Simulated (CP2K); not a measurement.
# Core excitations of methyl vinyl ketone, part 2 of 2

Where do the core excitations of methyl vinyl ketone lie (O K edge), and which settings decide that?

CP2K 2026.2; core excitations of methyl vinyl ketone by linear-response TDDFT with core-valence separation.

So far. Step 4 (GW2X correction, O K edge): Against PBEh(45%) in aug-cc-pVDZ, the leading line moves by +4.70 eV, to 530.85 eV. Step 5 (Another functional, O K edge): Against PBEh(45%) in aug-cc-pVDZ, the leading line moves by -7.85 eV, to 518.30 eV; the strength of O5's goes from 0.0400 to 0.0305. The next line of O5 over the strength cut lies 3.82 eV higher, against 5.40.

## 6. Another basis, O K edge

Level of this step: core excitations by linear-response TDDFT with core-valence separation, all-electron GAPW, PBEh(45%) (CP2K).

Changed: basis from aug-cc-pVDZ to aug-pc-1.

Contents of run.inp:

```
&GLOBAL
  PROJECT mol
  RUN_TYPE ENERGY
  PRINT_LEVEL LOW
  PREFERRED_DIAG_LIBRARY SCALAPACK
&END GLOBAL
&FORCE_EVAL
  &DFT
    BASIS_SET_FILE_NAME EMSL_BASIS_SETS
    POTENTIAL_FILE_NAME POTENTIAL
    AUTO_BASIS RI_XAS MEDIUM
    CHARGE 0
    &MGRID
      CUTOFF 300
      REL_CUTOFF 50
      NGRIDS 5
    &END MGRID
    &QS
      METHOD GAPW
    &END QS
    &POISSON
      PERIODIC NONE
      PSOLVER WAVELET
    &END POISSON
    &SCF
      SCF_GUESS ATOMIC
      EPS_SCF 1.0E-07
      MAX_SCF 60
    &END SCF
    &XC
      &XC_FUNCTIONAL
        &HYB_GGA_XC_PBEH
          _BETA 0.45
        &END HYB_GGA_XC_PBEH
      &END XC_FUNCTIONAL
      &HF
        FRACTION 0.45
        &MEMORY
          MAX_MEMORY 3600
        &END MEMORY
      &END HF
    &END XC
    &XAS_TDP
      &DONOR_STATES
        DEFINE_EXCITED BY_INDEX
        ATOM_LIST 5
        STATE_TYPES 1s
        N_SEARCH 5
        LOCALIZE
      &END DONOR_STATES
      TAMM_DANCOFF T
      N_EXCITED 30
      GRID O 150 200
      &KERNEL
        RI_REGION 3
        &XC_FUNCTIONAL
          &HYB_GGA_XC_PBEH
            _BETA 0.45
          &END HYB_GGA_XC_PBEH
        &END XC_FUNCTIONAL
        &EXACT_EXCHANGE
          FRACTION 0.45
        &END EXACT_EXCHANGE
      &END KERNEL
    &END XAS_TDP
    &LOCALIZE
    &END LOCALIZE
  &END DFT
  &SUBSYS
    &CELL
      ABC 14 14 14
      PERIODIC NONE
    &END CELL
    &TOPOLOGY
      &CENTER_COORDINATES
      &END CENTER_COORDINATES
    &END TOPOLOGY
    &COORD
      C    -2.022864   -0.076042    0.358002
      C    -0.835237   -0.178824   -0.252942
      C     0.430857    0.248108    0.419198
      C     1.710401    0.024208   -0.357168
      O     0.432767    0.750480    1.542965
      H    -2.077602    0.330871    1.369132
      H    -2.947353   -0.389775   -0.125515
      H    -0.757783   -0.587440   -1.263113
      H     1.833841   -1.047351   -0.578767
      H     2.569842    0.384785    0.216232
      H     1.663131    0.540981   -1.328026
    &END COORD
    &KIND C
      BASIS_SET aug-pc-1
      POTENTIAL ALL
    &END KIND
    &KIND O
      BASIS_SET aug-pc-1
      POTENTIAL ALL
    &END KIND
    &KIND H
      BASIS_SET aug-pc-1
      POTENTIAL ALL
    &END KIND
  &END SUBSYS
&END FORCE_EVAL
```

Command:

```sh
$ OMP_NUM_THREADS=2 cp2k.psmp -i run.inp -o run.out
```

Numbers of over 12 decimals in the logs are rounded to 6 here.

Log:

```text
 [... SCF ...]
 Total energy:                                              -230.943422
 [...]
  # Start of calculations for donor state of type 1s for atom   5 of kind O
    The following localized MO(s) have been associated with the donor state(s)
    based on the overlap with the components of a minimal STO basis:
                                             Spin   MO index     overlap(sum)
                                                1          1          0.99452
    The next best overlap for spin 1 is 0.00000 for MO with index    1
    Mulliken population analysis retricted to the associated MO(s) yields:
                                                  Spin  MO index     charge
                                                     1         1      0.995
    Calculations done:
    First singlet XAS excitation energy (eV):                525.595609
  !===========================================================================!
  !     End of TDDFPT driven X-rays absorption spectroscopy calculations      !
  !===========================================================================!
 ENERGY| Total FORCE_EVAL ( QS ) energy [hartree]           -230.943422
```

The job ended after 61 s (2 threads of Arm Neoverse V2, shared host; peak memory 2 GiB; 1.7 min of CPU time).

Against PBEh(45%) in aug-cc-pVDZ, the leading line moves by -0.55 eV, to 525.60 eV.

| atom | energy (eV) | states | strength, one atom |
| --- | --- | --- | --- |
| O5 (bonded to C) | 525.60 | 1 | 0.0413 |
|  | 531.01 | 1 | 0.0044 |
|  | 532.90 | 1 | 0.0019 |
|  | 533.25 | 1 | 0.0016 |

## 7. Another input, O K edge

In this try the input is made faulty on purpose, to show what that does.

Contents of run.inp:

```
&GLOBAL
  PROJECT mol
  RUN_TYPE ENERGY
  PRINT_LEVEL LOW
  PREFERRED_DIAG_LIBRARY SCALAPACK
&END GLOBAL
&FORCE_EVAL
  &DFT
    BASIS_SET_FILE_NAME EMSL_BASIS_SETS
    POTENTIAL_FILE_NAME POTENTIAL
    AUTO_BASIS RI_XAS MEDIUM
    CHARGE 0
    &MGRID
      CUTOFF 300
      REL_CUTOFF 50
      NGRIDS 5
    &END MGRID
    &QS
      METHOD GAPW
    &END QS
    &POISSON
      PERIODIC NONE
      PSOLVER WAVELET
    &END POISSON
    &SCF
      SCF_GUESS RESTART
      EPS_SCF 1.0E-07
      MAX_SCF 60
    &END SCF
    &XC
      &XC_FUNCTIONAL
        &HYB_GGA_XC_PBEH
          _BETA 0.45
        &END HYB_GGA_XC_PBEH
      &END XC_FUNCTIONAL
      &HF
        FRACTION 0.45
        &MEMORY
          MAX_MEMORY 3600
        &END MEMORY
      &END HF
    &END XC
    &XAS_TDP
      &DONOR_STATES
        DEFINE_EXCITED BY_INDEX
        ATOM_LIST 5
        STATE_TYPES 1s
        N_SEARCH 5
        LOCALIZE
      &END DONOR_STATES
      TAMM_DANCOFF T
      N_EXCITED 30
      GRID O 10 15
      &KERNEL
        RI_REGION 3
        &XC_FUNCTIONAL
          &HYB_GGA_XC_PBEH
            _BETA 0.45
          &END HYB_GGA_XC_PBEH
        &END XC_FUNCTIONAL
        &EXACT_EXCHANGE
          FRACTION 0.45
        &END EXACT_EXCHANGE
      &END KERNEL
    &END XAS_TDP
    &LOCALIZE
    &END LOCALIZE
  &END DFT
  &SUBSYS
    &CELL
      ABC 14 14 14
      PERIODIC NONE
    &END CELL
    &TOPOLOGY
      &CENTER_COORDINATES
      &END CENTER_COORDINATES
    &END TOPOLOGY
    &COORD
      C    -2.022864   -0.076042    0.358002
      C    -0.835237   -0.178824   -0.252942
      C     0.430857    0.248108    0.419198
      C     1.710401    0.024208   -0.357168
      O     0.432767    0.750480    1.542965
      H    -2.077602    0.330871    1.369132
      H    -2.947353   -0.389775   -0.125515
      H    -0.757783   -0.587440   -1.263113
      H     1.833841   -1.047351   -0.578767
      H     2.569842    0.384785    0.216232
      H     1.663131    0.540981   -1.328026
    &END COORD
    &KIND C
      BASIS_SET aug-cc-pVDZ
      POTENTIAL ALL
    &END KIND
    &KIND O
      BASIS_SET aug-cc-pVDZ
      POTENTIAL ALL
    &END KIND
    &KIND H
      BASIS_SET aug-cc-pVDZ
      POTENTIAL ALL
    &END KIND
  &END SUBSYS
&END FORCE_EVAL
```

Log:

```text
 [... SCF ...]
 Total energy:                                              -231.007910
 [...]
  # Start of calculations for donor state of type 1s for atom   5 of kind O
    The following localized MO(s) have been associated with the donor state(s)
    based on the overlap with the components of a minimal STO basis:
                                             Spin   MO index     overlap(sum)
                                                1          1          0.99564
    The next best overlap for spin 1 is 0.00000 for MO with index    1
    Mulliken population analysis retricted to the associated MO(s) yields:
                                                  Spin  MO index     charge
                                                     1         1      0.996
    Calculations done:
    First singlet XAS excitation energy (eV):                526.150888
  !===========================================================================!
  !     End of TDDFPT driven X-rays absorption spectroscopy calculations      !
  !===========================================================================!
 ENERGY| Total FORCE_EVAL ( QS ) energy [hartree]           -231.007910
```

It took 13 s on 2 threads; peak memory 1.8 GiB.

The input has a fault: the atomic grid of the kernel is far too coarse. Against PBEh(45%) in aug-cc-pVDZ, the leading lines stay where they were.

| atom | energy (eV) | states | strength, one atom |
| --- | --- | --- | --- |
| O5 (bonded to C) | 526.15 | 1 | 0.0400 |
|  | 531.55 | 1 | 0.0043 |
|  | 533.68 | 1 | 0.0021 |
|  | 534.29 | 1 | 0.0020 |

## 8. The O K edge level by level

| level | exact exchange (%) | O5 (eV) |
| --- | --- | --- |
| PBE0 | 25 | 518.30 |
| PBEh(45%) | 45 | 526.15 |
| PBEh(45%) + GW2X | 45 | 530.85 |

Leading lines.

## 9. Results

- O 1s ionisation energy, PBEh(45%) + GW2X: O5 537.42 eV
- O K edge, leading lines, PBEh(45%) + GW2X: O5 530.85 eV

In words: At the O K edge the leading line of O5 moves from 518.3 eV (PBE0) to 526.1 eV (PBEh(45%)); with GW2X it lies at 530.9 eV (PBEh(45%)). Lines are vertical, at one geometry, with no vibrational structure. GW2X ionisation energies and lines can be off by 1 to 2 eV either way, and a good line position may hide errors that cancel. These values hold no scalar relativity, about 0.4 eV for O 1s. Rydberg lines, and the discretised continuum above threshold, depend on the basis and the box.

[Banner, clock and machine lines of the logs are left out without a mark of their own.]

[Logs are printed without paths, hosts, clocks, repeated set-up lines and the standing remarks that a program may print on its own settings, such as how far it seeks lower states.]

[Hosts, paths, dates, database ids (printed as entryN), source tags and the programs' standing remarks are cut or masked in the printed files.]
